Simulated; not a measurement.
# Si_i (6-fold void) (+1) in a 54-atom cell of SiC (F-43m), part 2 of 2

How does the lattice of SiC (F-43m) respond to Si_i (6-fold void) at charge +1, and which states lie at the filling edge? The model is a cell of 54 host atoms with 1 Si put in.

Plane-wave PAW DFT, r2SCAN; relaxation and single points of a defect supercell at fixed charge in a uniform background.

So far. Step 2 (Geometry, r2SCAN): Among the atoms that came to bonding distance: Si1–Si55 2.39 Å (from 2.83); C2–Si55 1.85 Å (from 2.83); Si7–Si55 2.34 Å (from 2.83).

### Step 3. Levels and charges at this geometry

Level of this step: plane-wave PAW DFT, r2SCAN; single point of a charged defect supercell on the structure relaxed with r2SCAN; PAW set soft_1.

This run also reports how far each state near the gap is spread, and the spin density at the nuclei.

Contents of qp1_M1.point/input.yaml:

```yaml
crystal:
  checkpoint: "../qp1_M1.relax.run"
  host: checkpoint
total_charge: 1
basis:
  ecutwfc: 500
  xc_grid: 2
hamiltonian:
  xc: r2scan
  pseudopotentials: { kind: paw, paw: { folder: soft_1 } }
kpoints:
  mp_grid: { grid: [2, 2, 2], shift: [0.5, 0.5, 0.5] }
magnetization:
  spin_polarized: true
  initial_magnetization: 1
  spin_locking: { lock_magnetization: hard }
scf:
  occupations: { method: fixed }
  max_iter: 80
output:
  forces: true
  eigenvalues: true
  charged_corrections:
    epsilon: 7.06
    static_epsilon: 10.43
    defect_position: [0.208333, 0.208333, 0.708333]
  eigenstates: { localisation: true }
  populations: true
  efg: {}
  band_densities: [{ bands: [v1, v1] }, { bands: [c1, c1] }]
  write_density: true
  write_potential: true
  volumetric_format: npy
checkpoint:
  read: "../qp1_M1.relax.run"
  write: "../qp1_M1.point.run"
  compress: false
  write_wavefunctions: false
  write_every: 100000
```

Started as:

```
> dft run input.yaml --threads 4 --pin off --max-ram 7536MiB --backend cpu --events-out ev --progress --plain --runs-dir out
```

Numbers of over 12 decimals in the logs are rounded to 6 here.

Log:

```text
[...]
crystal.checkpoint: the structure is that of <dir>, a `relax` run, at its step 16: its result, under r2scan at a charge of 1 e; 55 atoms read, 0 with a starting moment; crystal.structure_sha256 for this input is
[...]
Crystal: 55 atoms, lattice volume = 558.142 Å³
Basis set: ecut = 500 eV, 14163 PW (Γ), exchange–correlation on 144×144×144 points (8 copies of the dense FFT grid, shifted against one another)
Bands: 165, of which v1, the nominal top of the filled ones, is band 110 counted from 1 (109 counted from 0)
Symmetry: 1 space group operations
[...]
k-points: 4 of 8 (time reversal used)
[...]
Stability of the state it starts from, as read at its close in the collinear treatment: not read, because the mixer in use, unlike msr1, does not test its closes by its own steps (another_mixer); its run was given moments
Starting moments: Σ|m| = 1 μB on 55 of 55 sites; this step starts from the density that it was given
[...]
SCF iter   1: F=—  HF=-24706.932725 eV  |F-HF|=—  |Δ(HF+E_count)|=         —  Δρ=3.25e-7 (↑3.25e-7 ↓3.10e-7)  dr2=1.98e-9  dr2_τ=4.99e-12  dr2_m=8.82e-12  M=1.000 μB ∫|m|=1.038 μB  β_m=1.20  ethr=2.85e-12  ⟨swp⟩=3.5  Hψ=3076  notcnv=0
[...]
SCF iter   2: F=-24706.932725 eV  HF=-24706.932725 eV  |F-HF|=5.20e-10  |Δ(HF+E_count)|=  4.40e-10  Δρ=2.51e-7 (↑2.51e-7 ↓2.42e-7)  dr2=1.20e-9  dr2_τ=2.99e-12  dr2_m=1.88e-12  M=1.000 μB ∫|m|=1.038 μB  ethr=1.00e-12  ⟨swp⟩=7.0  Hψ=5528  notcnv=0
SCF 1 converged in 2 iterations: F = -24706.932725 eV  dr2 = 1.20e-9
[...]
this state was not tested for a lower state beside it, because the mixer in use, unlike msr1, does not test its closes by its own steps (another_mixer; see scf.mixing.algorithm and scf.lower_state_search)
SCF converged after 2 iterations
Magnetization: 1.0000 μB (110.0000 up, 109.0000 down)
Absolute magnetization: 1.0391 μB (∫|ρ↑−ρ↓|, with the PAW one-centre terms)
[...]
Per-site moments (μB) at R_I (Å): [(0.00778719, 0.750180), (0.007746, 0.761201), (0.00510723, 0.772706), [... 52 left out ...]
Free energy (F): -24706.932725 eV
[...]
Internal energy: -24706.932725 eV  (E = F + TS)
E sigma→0 (E₀):  -24706.932725 eV
Fermi energy:    12.372210 (↑ 12.534559, ↓ 12.070491) eV
[...]
--- Forces (eV/Å), atoms counted from 1 ---
  atom   1  Si    -0.00047943    -0.00032313     0.00001912
  atom   2  C      0.00073010    -0.00041793    -0.00069909
  [... 3 atoms left out ...]
  atom   6  C      0.00029564     0.00019786    -0.00135307
  [... 4 atoms left out ...]
  atom  11  Si    -0.00007501     0.00024503    -0.00036248
  atom  12  C      0.00066003    -0.00047350     0.00017665
  [... 10 atoms left out ...]
  atom  23  Si     0.00001945    -0.00043233    -0.00044731
  atom  24  C     -0.00040180     0.00080542     0.00057463
  [... 2 atoms left out ...]
  atom  27  Si     0.00017473     0.00016580    -0.00006713
  atom  28  C      0.00024999     0.00017642    -0.00004124
  atom  29  Si    -0.00008532    -0.00024373    -0.00055847
  [... 25 atoms left out ...]
  atom  55  Si     0.00043640     0.00024849     0.00133246
  max |Σ_I F_I| component: 8.02e-3 eV/Å
--- PAW observables at the nuclei: V_zz in 10²¹ V/m², potentials from the cell's mean, atoms counted from 1 ---
  [... 2 lines on atoms farther from the defect left out ...]
  atom   2  C  V_zz =    -0.262564   η = 0.7416   by run symmetry: allowed
            electrostatic potential = -417.680005 V   contact ρ = 866.416418 e/Å³   contact ρ_s (e/Å³): all electrons +0.277773, valence +0.264968
  [... 6 lines on atoms farther from the defect left out ...]
  atom   6  C  V_zz =    +0.136104   η = 0.3977   by run symmetry: allowed
[...]
atom  11  Si V_zz =    -5.470564   η = 0.4024   by run symmetry: allowed
[...]
atom  12  C  V_zz =    +0.235544   η = 0.8836   by run symmetry: allowed
[...]
atom  23  Si V_zz =    -5.441556   η = 0.3905   by run symmetry: allowed
[...]
atom  24  C  V_zz =    +0.240549   η = 0.9454   by run symmetry: allowed
[...]
atom  27  Si V_zz =    -0.511426   η = 0.0769   by run symmetry: allowed
[...]
atom  28  C  V_zz =    +0.205556   η = 0.9937   by run symmetry: allowed
[...]
atom  29  Si V_zz =    -5.746438   η = 0.6239   by run symmetry: allowed
[...]
atom  55  Si V_zz =    -0.929754   η = 0.4093   by run symmetry: allowed
[...]
--- Charged-cell corrections in eV (Makov–Payne, q = +1.000 e, ε = 7.060 of the electrons, 10.430 with the ions) ---
[...]
E_corr1          = +0.357746  (monopole, q²α_M/2εL)
  F Makov-Payne    = n/a  (the rows are of the electrons' constant alone; dft place-levels tells what screens the charge)
[...]
--- Band table (eV; the first three rows and the last of 8) ---
[...]
[... further k-points left out ...]
--- Löwdin populations: 55 sites ---
  site symbol       q [e]    m [muB]
     0     Si      2.9344     0.0348
     1      C      4.9437     0.0212
  [... 3 atoms left out ...]
     5      C      4.9704     0.0333
  [... 4 atoms left out ...]
    10     Si      2.9323     0.0322
    11      C      4.9314     0.0088
  [... 10 atoms left out ...]
    22     Si      2.9330     0.0333
    23      C      4.9353     0.0132
  [... 2 atoms left out ...]
    26     Si      2.9261     0.0100
    27      C      4.9782     0.0098
    28     Si      2.9236     0.0298
  [... 25 atoms left out ...]
    54     Si      2.8838     0.1042
  spilling = 0.012592 (of n_electrons = 219.000000)
--- Band densities, each state counted as filled ---
  window                                       electrons  max residual (eV)  cut levels
  bands: [v1, v1]                    1.000000 + 1.000000             7.0e-6           0
  bands: [c1, c1]                    1.000000 + 1.000000             2.2e-5           0
```

Run time: 22 s. Hardware: 4 threads of Intel Xeon Gold 6455B (Sapphire Rapids), shared host; peak memory 2.8 GiB.

From eigenstates.tsv, first k-point; energies on the run's zero. The participation number counts the atoms that a state is spread over, of 55; bands count from 0.

| spin | band | energy (eV) | occupation | participation | largest share on | share |
| --- | --- | --- | --- | --- | --- | --- |
| down | 103 | 8.841 | 1.00 | 30.3 | C52 | 0.08 |
| down | 104 | 8.924 | 1.00 | 39.0 | C52 | 0.05 |
| down | 105 | 8.925 | 1.00 | 38.9 | C52 | 0.05 |
| down | 106 | 9.459 | 1.00 | 33.9 | C46 | 0.06 |
| down | 107 | 9.461 | 1.00 | 33.9 | C50 | 0.06 |
| down | 108 | 12.070 | 1.00 | 33.8 | Si55 | 0.08 |
| down | 109 | 12.210 | 0.00 | 44.8 | Si55 | 0.05 |
| down | 110 | 12.215 | 0.00 | 45.2 | Si55 | 0.04 |
| down | 111 | 12.744 | 0.00 | 37.0 | Si55 | 0.08 |
| down | 112 | 12.996 | 0.00 | 44.5 | Si17 | 0.04 |
| down | 113 | 12.997 | 0.00 | 44.6 | Si3 | 0.04 |
| up | 104 | 8.909 | 1.00 | 38.7 | C52 | 0.06 |
| up | 105 | 8.912 | 1.00 | 38.9 | C52 | 0.05 |
| up | 106 | 9.445 | 1.00 | 33.7 | C50 | 0.06 |
| up | 107 | 9.447 | 1.00 | 33.8 | C46 | 0.06 |
| up | 108 | 11.895 | 1.00 | 33.2 | Si55 | 0.08 |
| up | 109 | 12.072 | 1.00 | 42.3 | Si55 | 0.05 |
| up | 110 | 12.130 | 0.00 | 44.2 | Si55 | 0.05 |
| up | 111 | 12.615 | 0.00 | 32.2 | Si55 | 0.09 |
| up | 112 | 12.906 | 0.00 | 43.8 | Si3 | 0.04 |
| up | 113 | 12.930 | 0.00 | 43.5 | Si17 | 0.04 |
| up | 114 | 13.291 | 0.00 | 43.6 | Si5 | 0.05 |

Löwdin populations of the atoms near the centre, and their excess over far atoms of the same element, which can also hold differences between inequivalent host sites (the log counts sites from 0):

| atom | distance from the centre (Å) | electrons | excess |
| --- | --- | --- | --- |
| Si55 | 0.92 | 2.884 | -0.053 |
| C6 | 1.75 | 4.970 | 0.000 |
| C12 | 1.77 | 4.931 | -0.039 |
| C24 | 1.78 | 4.935 | -0.035 |
| Si29 | 1.97 | 2.924 | -0.014 |
| Si11 | 1.98 | 2.932 | -0.005 |
| Si23 | 1.98 | 2.933 | -0.004 |
| C2 | 2.77 | 4.944 | -0.026 |

The atoms' spheres hold 0.23 of the 1 μB, none over 0.03 μB.

Isotropic hyperfine couplings from the contact spin densities (Fermi contact term with core polarisation, no dipolar part), the largest:

| atom | isotope | distance from the centre (Å) | contact spin density (e/Å³) | A (MHz) |
| --- | --- | --- | --- | --- |
| Si55 | 29Si | 0.92 | 0.818 | -107.7 |
| C6 | 13C | 1.75 | 0.503 | 83.8 |
| Si5 | 29Si | 3.62 | 0.456 | -60.0 |
| C2 | 13C | 2.77 | 0.278 | 46.3 |
| Si1 | 29Si | 3.00 | 0.251 | -33.1 |
| C24 | 13C | 1.78 | 0.190 | 31.6 |
| Si23 | 29Si | 1.98 | 0.217 | -28.5 |
| Si11 | 29Si | 1.98 | 0.198 | -26.0 |
| C12 | 13C | 1.77 | 0.137 | 22.8 |
| C4 | 13C | 4.19 | 0.123 | 20.5 |

Spin density in the ab plane at fractional z = 0.708, through the centre, with atoms of Si and C within 0.45 Å of it.

Ten even steps from '0' (-0.22 × 1e-2 e/Å³) to '9' (3.52 × 1e-2 e/Å³), each cell a mean:
```
22211111112432001100111001
12221111001332111100111110
01111111000121110000111111
00011110000011100000111111
00000000011100000001111111
00000000001110000001110010
00110000000000000000110000
11111000110000000000000011
11111000001000000000000011
11211100001110000000000000
00121110000111100000001110
10111111000011110000001121
32122111111111110001101233
32121111011110111000110134
21000001101110001000110012
00000001110110000100010001
00123211111000000000000011
00147742000001000000000111
10037984100111110000001111
12113785100111111000001111
12321354101221111111001111
00122011000211121111001222
10012100001320012100000122
22101110002321001100000012
```
Columns run along a (9.2 Å), rows up along b (9.2 Å). Atoms in or near the plane, at fractional coordinates: Si at (0.00, 0.00), C at (0.09, 0.09), Si at (0.99, 0.35), C at (0.08, 0.41), Si at (0.00, 0.67), C at (0.09, 0.75), Si at (0.35, 0.99), C at (0.41, 0.08), Si at (0.35, 0.35), C at (0.42, 0.42), Si at (0.33, 0.67), C at (0.42, 0.75), Si at (0.68, 0.00), C at (0.75, 0.09) and more.

Electrostatic potential energy in the ab plane at fractional z = 0.708, through the centre, with atoms of Si and C within 0.45 Å of it. With pseudopotentials it is smooth inside the atoms' cores, unlike the true potential.

Ten even steps from '_' (-34 eV) to '@' (12 eV), each cell a mean:
```
::::##@@@@@@##::..::--%%@@@@%%++..::::==%%@@@@##--::
::--**@@@@@@%%**::..--##@@@@@@%%++::::==%%@@@@@@##--
****%%@@@@@@@@@@##++++##@@@@@@@@%%##**##%%@@@@@@@@%%
%%**##%%@@@@@@@@@@##**##@@@@@@@@@@%%##**%%@@@@@@@@@@
%%--..==%%@@@@@@@@**::::**@@@@@@@@%%==..--%%@@@@@@@@
%%==____++%%####%%##::__::##%%####%%++____==%%##**##
==**==::++##==::--****::::**##--::==**++::--##++::::
::==####%%%%==::::::**####%%##::::::--######%%++::::
::::##@@@@@@**::::::--%%@@@@%%++::::::++%%@@@@%%--::
::--**@@@@@@%%**--::--##@@@@@@%%++::::++%%@@@@@@##==
####%%@@@@@@@@@@##****%%@@@@@@@@%%##**##%%@@@@@@@@%%
%%####%%@@@@@@@@@@##**##@@@@@@@@@@%%##**%%@@@@@@@@@@
##--..++%%@@@@@@@@**....**@@@@@@@@%%==..--%%@@@@@@@@
%%--____++%%##**####::__..##%%####%%++____==%%##**##
****--..==%%++::--++++--::**##--::==**==::==##==::--
::**##**##%%**::::::++####%%##::::::--####%%%%==::::
..==##%%%%%%##==....--##@@@@%%++::--::++%%@@@@##--..
--++##%%####%%##++--==##@@@@@@%%++::::++%%@@@@@@##==
####%%%%##**##%%%%####%%@@@@@@@@%%##**##%%@@@@@@@@%%
%%****%%%%####%%%%##**##@@@@@@@@@@%%##**%%@@@@@@@@@@
%%--..--##%%%%%%%%++..::**@@@@@@@@%%==..--%%@@@@@@@@
%%==____++%%%%%%%%**..__::##%%####%%++____==%%%%####
++##==::==%%##++++##**::::**##==::==**++::--##++----
::++%%%%%%%%**::::--######%%##--::::--##%%%%%%++::::
```
Columns run along a (9.2 Å; values clipped at the 3rd and 97th percentile), rows up along b (9.2 Å). Atoms in or near the plane, at fractional coordinates: Si at (0.00, 0.00), C at (0.09, 0.09), Si at (0.99, 0.35), C at (0.08, 0.41), Si at (0.00, 0.67), C at (0.09, 0.75), Si at (0.35, 0.99), C at (0.41, 0.08), Si at (0.35, 0.35), C at (0.42, 0.42), Si at (0.33, 0.67), C at (0.42, 0.75), Si at (0.68, 0.00), C at (0.75, 0.09) and more.

Valence density in the ab plane at fractional z = 0.708, through the centre, with atoms of Si and C within 0.45 Å of it. It is the smooth field of the valence electrons, not physical close to the nuclei.

Values in e/Å³, 13 rows by 16 columns, each cell a mean:
```
0.3 0.3 0.3 0.3 0.3 0.3 0.4 0.3 0.3 0.3 0.3 0.3 0.4 0.3 0.3 0.3
0.8 0.7 0.3 0.1 0.2 0.6 0.8 0.4 0.1 0.2 0.5 0.8 0.5 0.2 0.1 0.3
1.0 1.5 0.9 0.3 0.3 0.7 1.5 1.2 0.5 0.2 0.5 1.3 1.4 0.7 0.3 0.3
0.8 1.3 1.3 0.8 0.4 0.6 1.2 1.4 1.0 0.5 0.4 1.0 1.4 1.2 0.6 0.3
0.3 0.5 0.5 0.5 0.3 0.2 0.5 0.5 0.5 0.4 0.2 0.4 0.5 0.5 0.5 0.3
0.5 0.4 0.2 0.1 0.3 0.6 0.6 0.3 0.1 0.2 0.5 0.6 0.4 0.2 0.1 0.3
0.9 1.2 0.6 0.2 0.2 0.7 1.3 0.9 0.3 0.2 0.5 1.2 1.1 0.4 0.2 0.3
0.9 1.5 1.3 0.6 0.4 0.7 1.4 1.6 0.9 0.4 0.5 1.2 1.6 1.2 0.5 0.4
0.5 0.7 0.8 0.7 0.4 0.3 0.6 0.8 0.7 0.5 0.2 0.5 0.7 0.7 0.6 0.3
0.5 0.5 0.4 0.4 0.4 0.5 0.4 0.3 0.2 0.3 0.4 0.5 0.3 0.2 0.2 0.3
0.8 1.0 0.6 0.3 0.4 0.7 1.0 0.5 0.2 0.2 0.5 1.1 0.8 0.3 0.1 0.3
0.8 1.5 1.3 0.6 0.4 0.8 1.5 1.4 0.6 0.3 0.5 1.3 1.6 1.0 0.4 0.3
0.5 0.9 1.0 0.7 0.4 0.5 0.9 1.1 0.8 0.4 0.3 0.8 1.1 1.0 0.7 0.3
```
Columns run along a (9.2 Å), rows up along b (9.2 Å). Atoms in or near the plane, at fractional coordinates: Si at (0.00, 0.00), C at (0.09, 0.09), Si at (0.99, 0.35), C at (0.08, 0.41), Si at (0.00, 0.67), C at (0.09, 0.75), Si at (0.35, 0.99), C at (0.41, 0.08), Si at (0.35, 0.35), C at (0.42, 0.42), Si at (0.33, 0.67), C at (0.42, 0.75), Si at (0.68, 0.00), C at (0.75, 0.09) and more.

### Step 4. Results

| Item | Value |
| --- | --- |
| charge | +1 |
| total moment | 1.00 μB, locked in the input |
| energy gained in the first finished relaxation of this state as set up | 11.38 eV, from the start as set up |
| largest displacement from the places given at the start | 0.93 Å |
| neighbours of Si55 | C 1.85, C 1.85, C 1.85, C 1.85, Si 2.33, Si 2.34, Si 2.34, Si 2.37, Si 2.38, Si 2.39 Å |
| states at the filling edge | highest filled above lowest empty |

**Reading.** At charge +1 the cell relaxes by 11.38 eV from its start (a figure that depends in part on that start) in its first finished relaxation; after the last one (r2SCAN) atoms stand up to 0.93 Å from the places given at the start. The energy fell by 11.379 eV from the randomly displaced start; against the sites as typed, Si55 ends farthest off, by 0.93 Å, once the mean shift is taken out. Si55 ends 0.92 Å from where it was put, so the defect's name tells the start alone. Under r2SCAN at a 2×2×2 shifted mesh, the highest filled level lies above the lowest empty one, over k-points or spin channels, which fixed occupations don't describe. Under r2SCAN the spin or a carrier reads as spread out; as far as it is, those hyperfine couplings shrink as the cell grows and aren't those of a centre alone. Limits: r2SCAN makes the gap too small and tends to spread out bound carriers.

[Logs are printed without paths, hosts, clocks, repeated set-up lines and the standing remarks that a program may print on its own settings, such as how far it seeks lower states.]

[Hosts, paths, dates, database ids (printed as entryN), source tags and the programs' standing remarks are cut or masked in the printed files.]

[A defect's name tells the site on which it was built; relaxed atoms can leave that site.]

[For some hosts the program warned that the k-mesh of the response run may be too coarse for force constants and the static dielectric constant; such warnings are not shown here.]
